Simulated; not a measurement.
# How settings change the result for AlN/GaN superlattice along [0001] (64 atoms)

Aim: see how far forces, energy, pressure and gap of AlN/GaN superlattice along [0001] (64 atoms) move when the settings change, and what each change costs. A setting counts as converged where the r.m.s. difference of forces stays under 1 % of the r.m.s. force.

Calculated with an electronic-structure code; Kohn-Sham DFT, PBE, PAW (set soft_2), plane waves.

## 1. The structure

The cell holds 64 atoms: 24 Al, 32 N and 8 Ga. Cell: a = 6.378 Å, b = 6.378 Å, c = 19.950 Å, α = 90.0°, β = 90.0°, γ = 120.0°. It derives from AlN and GaN. Wurtzite lattice with in-plane constant 3.189 Å; 3 periods of AlN and 1 of GaN along [0001], 2 x 2 in-plane cells; the two parts stretched along z by 0.9492 and 1.0; every coordinate displaced by a Gaussian of 0.02 Å. Regions: AlN, 48 atoms (24 Al and 24 N); GaN, 16 atoms (8 Ga and 8 N).

As a file:

```xyz
64
Lattice="6.3780 0.0000 0.0000 -3.1890 5.5235 0.0000 0.0000 0.0000 19.9498" Properties=species:S:1:pos:R:3 pbc="T T T"
Al   -0.0006    0.0155   19.9307
N    -0.0111    1.8510    0.6186
Al    0.0254    1.8244    2.4494
N     0.0156    0.0008    3.0501
Al   -3.1684    5.5086    4.9296
N    -0.0114    1.8236    5.5219
Al   -0.0253    1.8317    7.3605
N     3.2044    5.4936    7.9464
Al    3.1747    5.4869    9.8746
N    -0.0140    1.8489   10.4202
Al   -0.0415    1.8346   12.3384
N     3.1903    5.5143   12.9343
Ga    3.1701    5.4955   14.7774
N     0.0142    1.8589   15.4394
Ga    0.0225    1.8614   17.3567
N     3.1805    5.5233   17.9630
Al    4.7502    2.7715   19.9291
N    -1.5899    4.6016    0.5993
Al   -1.5732    4.5819    2.4375
N    -1.5755    2.7482    3.0298
Al   -1.5833    2.7981    4.9404
N    -1.5728    4.5904    5.5081
Al   -1.6290    4.6116    7.3804
N     4.7726    2.7653    7.9957
Al    4.7846    2.7432    9.8544
N    -1.5934    4.6052   10.4495
Al   -1.6225    4.5787   12.2805
N    -1.5884    2.7676   12.9616
Ga    4.7553    2.7331   14.7535
N    -1.5841    4.5988   15.3969
Ga   -1.6070    4.5968   17.3647
N    -1.5798    2.7487   18.0009
Al    3.1938    0.0194   19.9400
N     3.1871    1.8722    0.6063
Al    3.1691    1.8336    2.4877
N     3.1821    0.0138    3.0370
Al    3.1930    0.0012    4.8953
N     3.1750    1.8360    5.5297
Al    3.1627    1.8436    7.3890
N     3.1516    0.0066    7.9925
Al    3.1763    0.0299    9.8406
N     3.1980    1.8225   10.4375
Al    3.1405    1.8613   12.3162
N    -0.0071    5.4972   12.8860
Ga    3.2043    0.0204   14.7724
N     3.1944    1.8454   15.4198
Ga    3.1907    1.8114   17.3490
N     3.1806    0.0050   18.0087
Al    1.5783    2.7467   19.9378
N     1.5821    4.5905    0.6166
Al    1.5638    4.5835    2.4373
N     1.6094    2.7687    3.0168
Al    1.6114    2.7691    4.9402
N     1.5800    4.6024    5.5263
Al    1.5862    4.5837    7.3908
N     1.6129    2.7401    7.9654
Al    1.5618    2.7613    9.8386
N     1.6146    4.5800   10.4451
Al    1.5928    4.6169   12.2781
N     1.6111    2.7547   12.9313
Ga    1.5856    2.7932   14.7553
N     1.6063    4.5910   15.3927
Ga    1.6019    4.5834   17.3687
N     1.6051    2.8088   17.9794
```

Limits known from the start: The cell is under 6 Å thick along two periodic directions, so every atom has periodic images of itself close by, which move with it. The host structure and its lattice constant were typed by rule, without a check against the phase diagram.

## 2. Plane-wave single point

This run is the reference for what follows, at a cutoff of 420 eV.

input.yaml

```yaml
crystal:
  lattice:
    - [6.378, 0.0, 0.0]
    - [-3.189, 5.52351, 0.0]
    - [0.0, 0.0, 19.94981]
  atoms:
    - { symbol: Al, position: [0.0013, 0.0028, 0.99904] }
    - { symbol: "N", position: [0.16581, 0.33511, 0.03101] }
    - { symbol: Al, position: [0.16912, 0.33029, 0.12278] }
    - { symbol: "N", position: [0.00251, 0.00014, 0.15289] }
    [... 54 atom lines left out ...]
    - { symbol: Al, position: [0.66766, 0.83586, 0.61545] }
    - { symbol: "N", position: [0.50196, 0.49872, 0.64819] }
    - { symbol: Ga, position: [0.50146, 0.5057, 0.73962] }
    - { symbol: "N", position: [0.66743, 0.83117, 0.77157] }
    - { symbol: Ga, position: [0.66606, 0.82979, 0.87062] }
    - { symbol: "N", position: [0.50592, 0.50851, 0.90123] }
kpoints:
  mp_grid: { grid: [3, 3, 1] }
hamiltonian:
  xc: pbe
scf:
  occupations: { method: fermi_dirac, width: 0.05 }
output:
  forces: true
  stress: true
  populations: true
  dos:
    method: { smearing: { sigma: 0.08 } }
    de: 0.1
    projected:
      site_lists:
        Al: [Al]
        Ga: [Ga]
        "N": ["N"]
        AlN: [0, 1, 2, 3, 4, 5, 6, 7, 8, 9, 10, 11, 16, 17, 18, 19, 20, 21, 22, 23, 24, 25, 26, 27, 32, 33, 34, 35, 36, 37, 38, 39, 40, 41, 42, 43, 48, 49, 50, 51, 52, 53, 54, 55, 56, 57, 58, 59]
        GaN: [12, 13, 14, 15, 28, 29, 30, 31, 44, 45, 46, 47, 60, 61, 62, 63]
  eigenvalues: true
  write_density: true
  write_potential: true
  volumetric_format: npy
  elf: true
```

Launch:

```console
$ dft run input.yaml --threads 4 --pin off --max-ram 8192MiB --backend cpu --events-out ev --progress --plain --runs-dir out
```

Numbers of over 12 decimals in the logs are rounded to 6 here.

The log of the run:

```text
Engine: dft, x86_64-unknown-linux-gnu
Pseudopotentials: kind: paw
Pseudopotential: Al, paw, valence charge 3, recommended cutoff 420 eV (normal), Al.paw
Pseudopotential: N, paw, valence charge 5, recommended cutoff 420 eV (normal), N.paw
Pseudopotential: Ga, paw, valence charge 13, recommended cutoff 420 eV (normal), Ga.paw
[... 5 lines on functional and potentials left out ...]
Crystal: 64 atoms, lattice volume = 702.811 Å³
Basis set: ecut = 420 eV, 13759 PW (Γ), exchange–correlation on 90×90×270 points (8 copies of the dense FFT grid, shifted against one another)
Bands: 232, of which v1, the nominal top of the filled ones, is band 168 counted from 1 (167 counted from 0)
Symmetry: 1 space group operations
Space group: P1 (ITA 1), of the structure as read, at distance tolerance 8.9e-5 Å
k-points: 5 of 9 (time reversal used)
[... 7 lines on functional and potentials left out ...]
Initial density: superposition of atomic densities (neutral atoms: chi_scale 0, normalization atom), corrected by the library's trained network
Initial wavefunctions: pseudopotential atomic-orbital guess
Functional: x = pbe(κ = 0.804, μ = 0.219515), c = pbe(β = 0.066725)
SCF iter   1: F=—  HF=-55523.109907 eV  |F-HF|=—  |Δ(HF+E_count)|=         —  Δρ=1.36e-3  dr2=6.21e-2  ethr=1.77e-3  ⟨swp⟩=5.8  Hψ=4919  notcnv=0  defer=100
preconditioner: auto → Resta (q_TF=auto, 2.413 Å⁻¹)  ε∞=4.1  [insulator: Δε(μ)=2.827 eV  Ē_g=14.496 eV  σ=0.050 eV  W_gap=1.00  n_scr=176 (ndim 8)  ℏωp=25.7 eV  f_vac=0.000  D(μ)=0.00/eV (n_scr^D=0)  ε∞_Penn≈4.1]
SCF iter   2: F=—  HF=-55523.104302 eV  |F-HF|=—  |Δ(HF+E_count)|=   5.60e-3  Δρ=8.57e-4  dr2=3.44e-2  ethr=1.85e-5  ⟨swp⟩=2.0  Hψ=1383  notcnv=0  defer=190
SCF iter   3: F=—  HF=-55523.099187 eV  |F-HF|=—  |Δ(HF+E_count)|=   5.12e-3  Δρ=3.81e-4  dr2=3.26e-3  ethr=1.02e-5  ⟨swp⟩=2.4  Hψ=1530  notcnv=0  defer=190
SCF iter   4: F=—  HF=-55523.097989 eV  |F-HF|=—  |Δ(HF+E_count)|=   1.20e-3  Δρ=2.17e-4  dr2=6.14e-4  ethr=9.70e-7  ⟨swp⟩=2.0  Hψ=1701  notcnv=0  defer=190
SCF iter   5: F=—  HF=-55523.097964 eV  |F-HF|=—  |Δ(HF+E_count)|=   2.47e-5  Δρ=7.11e-5  dr2=8.12e-5  ethr=1.83e-7  ⟨swp⟩=2.0  Hψ=1651  notcnv=0  defer=190
SCF iter   6: F=—  HF=-55523.097183 eV  |F-HF|=—  |Δ(HF+E_count)|=   7.81e-4  Δρ=2.57e-5  dr2=1.35e-5  ethr=2.42e-8  ⟨swp⟩=2.4  Hψ=1908  notcnv=0  defer=217
SCF iter   7: F=—  HF=-55523.097180 eV  |F-HF|=—  |Δ(HF+E_count)|=   2.47e-6  Δρ=8.54e-6  dr2=9.91e-7  ethr=4.02e-9  ⟨swp⟩=2.2  Hψ=1343  notcnv=0  defer=217
SCF iter   8: F=—  HF=-55523.097180 eV  |F-HF|=—  |Δ(HF+E_count)|=   1.15e-7  Δρ=4.30e-6  dr2=1.36e-7  ethr=2.95e-10  ⟨swp⟩=2.0  Hψ=1700  notcnv=0  defer=217
SCF iter   9: F=-55523.097180 eV  HF=-55523.097180 eV  |F-HF|=4.80e-8  |Δ(HF+E_count)|=   6.27e-8  Δρ=1.94e-6  dr2=3.48e-8  ethr=2.98e-11  ⟨swp⟩=18.0  Hψ=9293  notcnv=0
SCF 1 converged in 9 iterations: F = -55523.097180 eV  dr2 = 3.48e-8
  Residual-converged pass: ⟨swp⟩=1.0  Hψ=1180  notcnv=0  max |occ|·‖R‖ = 6.9e-9 eV (tolerance 1.0e-8 eV)  dr2=3.48e-8  dr2_onsite=2.80e-8  max |Δocc| = 2.5e-23
  greatest PAW one-centre occupation: 0.995 electrons in one spin orbital (limit 2), on the Ga atom at site 28 (counted from 0), in its partial waves of l = 2
SCF converged after 9 iterations
Free energy (F): -55523.097180 eV
Harris-Foulkes:  -55523.097180 eV  (|F-HF|=4.80e-8)
Internal energy: -55523.097180 eV  (E = F + TS)
E sigma→0 (E₀):  -55523.097180 eV
Fermi energy:    9.464629 eV
--- Per-component energies (eV) ---
  E_band       = 156.611174
  E_kinetic    = 5771.075277
  E_local      = -51471.139177  (includes V_loc(G=0)·N_el)
  E_nonlocal   = 5118.273317
  E_hartree    = 24220.546471
  E_xc         = -3465.449227
  E_vxc        = -3652.693063  (∫ρ·V_xc dr)
  E_paw        = -31240.229484  (= ΣΔE_a)
  E_vpaw       = -4049.988627  (= ΣTr[D̂ρ^β])
  E_aug_tail   = 0.002564  (compensation charges beyond the density's cutoff)
  E_ewald      = -4456.176921
  E_smearing   = -0.000000  (= −TS)
  E_closure    = 0.000000  (closes the sum)
  Σ components = -55523.097180   (vs F -55523.097180, Δ=0.00e0)
--- Forces (eV/Å), atoms counted from 1 ---
  atom   1  Al    -0.12743485    -0.22975639    -0.09517945
  atom   2  N      0.01006022    -0.18211985    -1.63177208
  atom   3  Al    -0.36415337     0.00770646     1.00649325
  atom   4  N     -0.13107842    -0.35331673    -0.35600619
  atom   5  Al    -0.36120657     0.13610905     0.06127928
  atom   6  N      0.24191375     0.27566771    -0.79634601
  atom   7  Al     0.17315374    -0.01703489     1.04049824
  atom   8  N     -0.76678507     0.45200551     0.37682475
  atom   9  Al     0.38232042     0.48925259    -0.41010459
  atom  10  N      0.06298789    -0.44193882     0.28256881
  atom  11  Al     0.61982110     0.01429417     0.18787072
  atom  12  N     -0.22942003     0.10866168    -2.73255199
  atom  13  Ga     0.69832189     0.60422090     1.97834277
  atom  14  N     -0.23496078    -0.35320847    -0.76810373
[...]
atom  63  Ga    -0.26153315     0.81634870    -0.40139558
  atom  64  N      0.11466778    -1.14414484     1.27519056
  max |Σ_I F_I| component: 7.62e-5 eV/Å
--- Stress (GPa, compression-positive) ---
       -4.904593      -0.180584      -0.397210
       -0.180582      -4.436179      -0.046601
       -0.397201      -0.046589       8.812875
  P = ⅓ Tr σ = -0.1760 GPa (-1.760 kbar)
--- Band table (eV; the first three rows and the last of 5) ---
  k-point 0: bands = ["-7.8602", "-7.5276", "-7.4227", "-7.0177", [... 216 levels ...], "16.7452", "16.9151", "17.1298", "17.3916", "17.4119", "17.4447", "17.5046", "17.5272", "17.6921", "17.7052", "17.7193", "17.8565"]
[...]
--- Löwdin populations: 64 sites ---
  site symbol       q [e]
     0     Al      1.9226
     1      N      6.0205
     2     Al      1.9105
[...]
63      N      5.8052
  spilling = 0.005444 (of n_electrons = 336.000000)
```

It took 36 s on 4 threads of INTEL XEON PLATINUM 8581C at 2.30GHz (Emerald Rapids), shared host; peak memory 3.4 GiB; 2.2 min of CPU time.

The column dr2 measures how far the density is from self-consistency, as an energy; F and HF (Harris–Foulkes) agree once it is small.

Numbers from this run:

```yaml
free_energy: -55523.0972 eV
free_energy_per_atom: -867.5484 eV/atom
scf_cycles: 9
pressure: -0.176 GPa
r_m_s_force_component: 0.7251 eV/Å
longest_force: 3.82 eV/Å
fermi_energy: 9.465 eV
spacing_of_highest_filled_and_lowest_empty_level: 2.713 eV
spilling_of_the_projection: 0.005444
```

The r.m.s. force component of 0.73 eV/Å and the pressure of -0.18 GPa set the scale for the differences below.

## 3. Functional PBEsol

PBEsol restores the gradient expansion of exchange for slowly varying densities and usually gives shorter bonds in solids than PBE.

This step: Kohn-Sham DFT, PBEsol, PAW (set soft_2), plane waves.

input.yaml: that of step 2 with these lines changed.

```diff
@@ -10,3 +10,3 @@
 hamiltonian:
-  xc: pbe
+  xc: pbesol
 scf:
@@ -28,5 +28 @@
   eigenvalues: true
-  write_density: true
-  write_potential: true
-  volumetric_format: npy
-  elf: true
```

The log of the run:

```text
[...]
Crystal: 64 atoms, lattice volume = 702.811 Å³
Basis set: ecut = 420 eV, 13759 PW (Γ), exchange–correlation on 90×90×270 points (8 copies of the dense FFT grid, shifted against one another)
Bands: 232, of which v1, the nominal top of the filled ones, is band 168 counted from 1 (167 counted from 0)
Symmetry: 1 space group operations
[...]
k-points: 5 of 9 (time reversal used)
[...]
SCF iter   1: F=—  HF=-54723.601837 eV  |F-HF|=—  |Δ(HF+E_count)|=         —  Δρ=1.07e-2  dr2=8.84e-1  ethr=1.77e-3  ⟨swp⟩=5.8  Hψ=5006  notcnv=0  defer=86
[...]
SCF iter   9: F=—  HF=-54723.344181 eV  |F-HF|=—  |Δ(HF+E_count)|=   6.38e-7  Δρ=3.12e-6  dr2=1.06e-7  ethr=2.30e-10  ⟨swp⟩=2.0  Hψ=1707  notcnv=0  defer=293
SCF iter  10: F=-54723.344181 eV  HF=-54723.344181 eV  |F-HF|=1.02e-8  |Δ(HF+E_count)|=   3.82e-8  Δρ=1.06e-6  dr2=1.69e-8  ethr=2.98e-11  ⟨swp⟩=14.0  Hψ=6001  notcnv=0
SCF 1 converged in 10 iterations: F = -54723.344181 eV  dr2 = 1.69e-8
[...]
SCF converged after 10 iterations
Free energy (F): -54723.344181 eV
[...]
Internal energy: -54723.344181 eV  (E = F + TS)
E sigma→0 (E₀):  -54723.344181 eV
Fermi energy:    9.314167 eV
[...]
Σ components = -54723.344181   (vs F -54723.344181, Δ=0.00e0)
--- Forces (eV/Å), atoms counted from 1 ---
  atom   1  Al    -0.12655347    -0.22881989    -0.09055905
  atom   2  N      0.00956804    -0.17847272    -1.61170906
  atom   3  Al    -0.36061305     0.00867784     0.99950644
  atom   4  N     -0.12750309    -0.35011432    -0.35760182
[...]
atom  64  N      0.10648218    -1.11481077     1.12378033
  max |Σ_I F_I| component: 4.00e-5 eV/Å
--- Stress (GPa, compression-positive) ---
       -8.842817      -0.189160      -0.389284
       -0.189159      -8.391001      -0.043457
       -0.389278      -0.043450       4.598568
  P = ⅓ Tr σ = -4.2117 GPa (-42.117 kbar)
--- Band table (eV; the first three rows and the last of 5) ---
[...]
--- Löwdin populations: 64 sites ---
  site symbol       q [e]
     0     Al      1.9438
     1      N      5.9970
     2     Al      1.9335
[...]
63      N      5.7793
  spilling = 0.005530 (of n_electrons = 336.000000)
```

Elapsed: 25 s, on 4 threads; peak memory 3.4 GiB.

Forces differ from the reference by 36 meV/Å r.m.s., 5.0 % of their size; the pressure by -4.0 GPa and the gap by -0.058 eV.

## 4. Cutoff 250 eV

A lower cutoff means fewer plane waves; the question is what that does to the forces. It goes from 420 to 250 eV.

This step: Kohn-Sham DFT, PBE, PAW (set soft_2), plane waves.

input.yaml: that of step 3 with these lines changed.

```diff
@@ -10,3 +10,3 @@
 hamiltonian:
-  xc: pbesol
+  xc: pbe
 scf:
@@ -18,3 +18,3 @@
   dos:
-    method: { smearing: { sigma: 0.08 } }
+    method: { smearing: { sigma: 0.15 } }
     de: 0.1
@@ -28 +28,3 @@
   eigenvalues: true
+basis:
+  ecutwfc: "250 eV"
```

The log of the run:

```text
Warning: basis.ecutwfc = 250 eV is below the records' recommended 420 eV, and the density's cutoff is lower with it unless basis.ecutrho_ratio is high enough to keep the records' density cutoff: compare with a run at a higher cutoff
[...]
Crystal: 64 atoms, lattice volume = 702.811 Å³
Basis set: ecut = 250 eV, 6333 PW (Γ), exchange–correlation on 72×72×216 points (8 copies of the dense FFT grid, shifted against one another)
Bands: 232, of which v1, the nominal top of the filled ones, is band 168 counted from 1 (167 counted from 0)
Symmetry: 1 space group operations
[...]
k-points: 5 of 9 (time reversal used)
[...]
SCF iter   1: F=—  HF=-55480.273535 eV  |F-HF|=—  |Δ(HF+E_count)|=         —  Δρ=2.80e-2  dr2=2.19e0  ethr=1.77e-3  ⟨swp⟩=6.0  Hψ=4592  notcnv=0  defer=183
[...]
SCF iter  10: F=-55478.812390 eV  HF=-55478.812390 eV  |F-HF|=4.39e-8  |Δ(HF+E_count)|=   9.23e-8  Δρ=2.65e-6  dr2=5.19e-8  ethr=2.98e-11  ⟨swp⟩=13.6  Hψ=6468  notcnv=0
SCF 1 converged in 10 iterations: F = -55478.812390 eV  dr2 = 5.19e-8
[...]
SCF converged after 10 iterations
Free energy (F): -55478.812390 eV
[...]
Internal energy: -55478.812390 eV  (E = F + TS)
E sigma→0 (E₀):  -55478.812390 eV
Fermi energy:    9.490714 eV
[...]
--- Forces (eV/Å), atoms counted from 1 ---
  atom   1  Al    -0.14810776    -0.26016062    -0.07070687
  atom   2  N     -0.07313428    -0.13646530    -1.70715657
  atom   3  Al    -0.36927512     0.02729248     1.19066637
  atom   4  N     -0.16297717    -0.42419241    -0.52178459
  atom   5  Al    -0.40248734     0.11340840     0.17948089
  atom   6  N      0.26520800     0.28621774    -0.96657108
  atom   7  Al     0.20733873    -0.01043814     1.25132867
  atom   8  N     -0.82939566     0.50783489     0.32114859
  atom   9  Al     0.42061061     0.58429734    -0.40929543
  atom  10  N      0.05900639    -0.50949187     0.20711326
  atom  11  Al     0.71949774     0.02186994     0.18296657
  atom  12  N     -0.23370987     0.07692193    -3.27352992
  atom  13  Ga     0.83817751     0.81623062     2.24261319
  atom  14  N     -0.28234587    -0.42457579    -0.98266279
[...]
atom  63  Ga    -0.38644665     1.04473547    -0.42248430
  atom  64  N      0.21336147    -1.32078597     1.56938890
  max |Σ_I F_I| component: 8.69e-4 eV/Å
--- Stress (GPa, compression-positive) ---
        0.281668      -0.214899      -0.573567
       -0.214897       0.950830      -0.071766
       -0.573557      -0.071752      14.067070
  P = ⅓ Tr σ = 5.0999 GPa (50.999 kbar)
--- Band table (eV; the first three rows and the last of 5) ---
[...]
--- Löwdin populations: 64 sites ---
  site symbol       q [e]
     0     Al      1.9080
     1      N      6.0407
     2     Al      1.8934
[...]
63      N      5.8138
  spilling = 0.005135 (of n_electrons = 336.000000)
```

Run time: 13 s. Hardware: 4 threads; peak memory 1.9 GiB.

The program notes that the cutoff lies under the one recommended for these potentials.

Forces differ from the reference by 129 meV/Å r.m.s., 18 % of their size, far over a tolerance of 1 %; the energy by +692 meV/atom, the pressure by +5.3 GPa and the gap by -0.33 eV. The setting is coarser than the default on purpose.

## 5. Cutoff 600 eV

The basis is enlarged, to see how much basis error the reference still holds. It goes from 420 to 600 eV.

input.yaml: that of step 4 with these lines changed.

```diff
@@ -18,3 +18,3 @@
   dos:
-    method: { smearing: { sigma: 0.15 } }
+    method: { smearing: { sigma: 0.1 } }
     de: 0.1
@@ -29,2 +29,2 @@
 basis:
-  ecutwfc: "250 eV"
+  ecutwfc: "600 eV"
```

The log of the run:

```text
[...]
Crystal: 64 atoms, lattice volume = 702.811 Å³
Basis set: ecut = 600 eV, 23497 PW (Γ), exchange–correlation on 108×108×320 points (8 copies of the dense FFT grid, shifted against one another)
Bands: 232, of which v1, the nominal top of the filled ones, is band 168 counted from 1 (167 counted from 0)
Symmetry: 1 space group operations
[...]
k-points: 5 of 9 (time reversal used)
[...]
SCF iter   1: F=—  HF=-55523.292946 eV  |F-HF|=—  |Δ(HF+E_count)|=         —  Δρ=1.48e-3  dr2=6.28e-2  ethr=1.77e-3  ⟨swp⟩=5.8  Hψ=5009  notcnv=0  defer=93
[...]
SCF iter   8: F=—  HF=-55523.279320 eV  |F-HF|=—  |Δ(HF+E_count)|=   2.75e-7  Δρ=3.76e-6  dr2=1.06e-7  ethr=3.96e-10  ⟨swp⟩=2.0  Hψ=1699  notcnv=0  defer=218
SCF iter   9: F=-55523.279320 eV  HF=-55523.279320 eV  |F-HF|=4.84e-8  |Δ(HF+E_count)|=   4.05e-8  Δρ=2.02e-6  dr2=2.61e-8  ethr=2.98e-11  ⟨swp⟩=15.0  Hψ=6794  notcnv=0
SCF 1 converged in 9 iterations: F = -55523.279320 eV  dr2 = 2.61e-8
[...]
SCF converged after 9 iterations
Free energy (F): -55523.279320 eV
[...]
Internal energy: -55523.279320 eV  (E = F + TS)
E sigma→0 (E₀):  -55523.279320 eV
Fermi energy:    9.464641 eV
[...]
Σ components = -55523.279320   (vs F -55523.279320, Δ=0.00e0)
--- Forces (eV/Å), atoms counted from 1 ---
  atom   1  Al    -0.12745174    -0.22979147    -0.09532286
  atom   2  N      0.01017827    -0.18220554    -1.63321152
  atom   3  Al    -0.36415388     0.00769675     1.00689817
  atom   4  N     -0.13107673    -0.35339767    -0.35615695
[...]
atom  64  N      0.11485093    -1.14452384     1.27551846
  max |Σ_I F_I| component: 9.69e-5 eV/Å
--- Stress (GPa, compression-positive) ---
       -4.922973      -0.180593      -0.397602
       -0.180591      -4.454551      -0.046624
       -0.397593      -0.046612       8.805575
  P = ⅓ Tr σ = -0.1906 GPa (-1.906 kbar)
--- Band table (eV; the first three rows and the last of 5) ---
[...]
--- Löwdin populations: 64 sites ---
  site symbol       q [e]
     0     Al      1.9231
     1      N      6.0197
     2     Al      1.9111
[...]
63      N      5.8048
  spilling = 0.005465 (of n_electrons = 336.000000)
```

Wall time 41 s (4 threads); peak memory 5.3 GiB; 2.7 min of CPU time.

Forces differ from the reference by 0.32 meV/Å r.m.s., 0.044 % of their size, well within a tolerance of 1 %; the energy by -2.8 meV/atom.

[end of part 1 of 3]

[Logs are printed without paths, hosts, clocks, repeated set-up lines and the standing remarks that a program may print on its own settings, such as how far it seeks lower states.]

[Hosts, paths, dates, database ids (printed as entryN), source tags and the programs' standing remarks are cut or masked in the printed files.]
